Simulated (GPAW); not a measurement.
# Calculated records

```xyz
8
Lattice="4.230 0.000 0.000 0.000 4.230 0.000 0.000 0.000 30.805" Properties=species:S:1:pos:R:3 subject="A 8-layer slab of Na(100): simulated STM images" method="GPAW, PAW setups; slab in vacuum (and 1 further level or step)" program="GPAW 26.7.0" settings_of_one_run="mode pw, cutoff 400 eV, PBE, k mesh (8, 8), fermi-dirac smearing, smearing width 0.1 eV, nbands 160, dipole on, probe 5.8 Å, height 3 Å, STM (-1.5, 2) V" cost="3 runs, 13 min in all on 1 thread of Intel Xeon at 2.50GHz (Skylake/Cascade Lake), shared host (the runs of this entry)" notes="The images are of Tersoff-Hamann type: an s-wave tip, no tip-sample forces, heights closer than in a microscope. The in-plane lattice was kept as typed, which isn’t the functional’s own and leaves some strain; spin-orbit coupling and temperature are left out." work_function_both_faces="2.65 eV" dipole_along_the_normal="-2.8e-4 e Å, near the numerical noise" corrugation_at_minus_1p5_v="0.189 Å" corrugation_at_2_v="0.463 Å"
Na    2.115    2.115    8.000
Na    0.000    0.000   10.115
Na    2.115    2.115   12.230
Na    0.000    0.000   14.345
Na    2.115    2.115   16.460
Na    0.000    0.000   18.575
Na    2.115    2.115   20.690
Na    0.000    0.000   22.805
```

[Logs are printed without paths, hosts, clocks, repeated set-up lines and the standing remarks that a program may print on its own settings, such as how far it seeks lower states.]

[Hosts, paths, dates, database ids (printed as entryN), source tags and the programs' standing remarks are cut or masked in the printed files.]
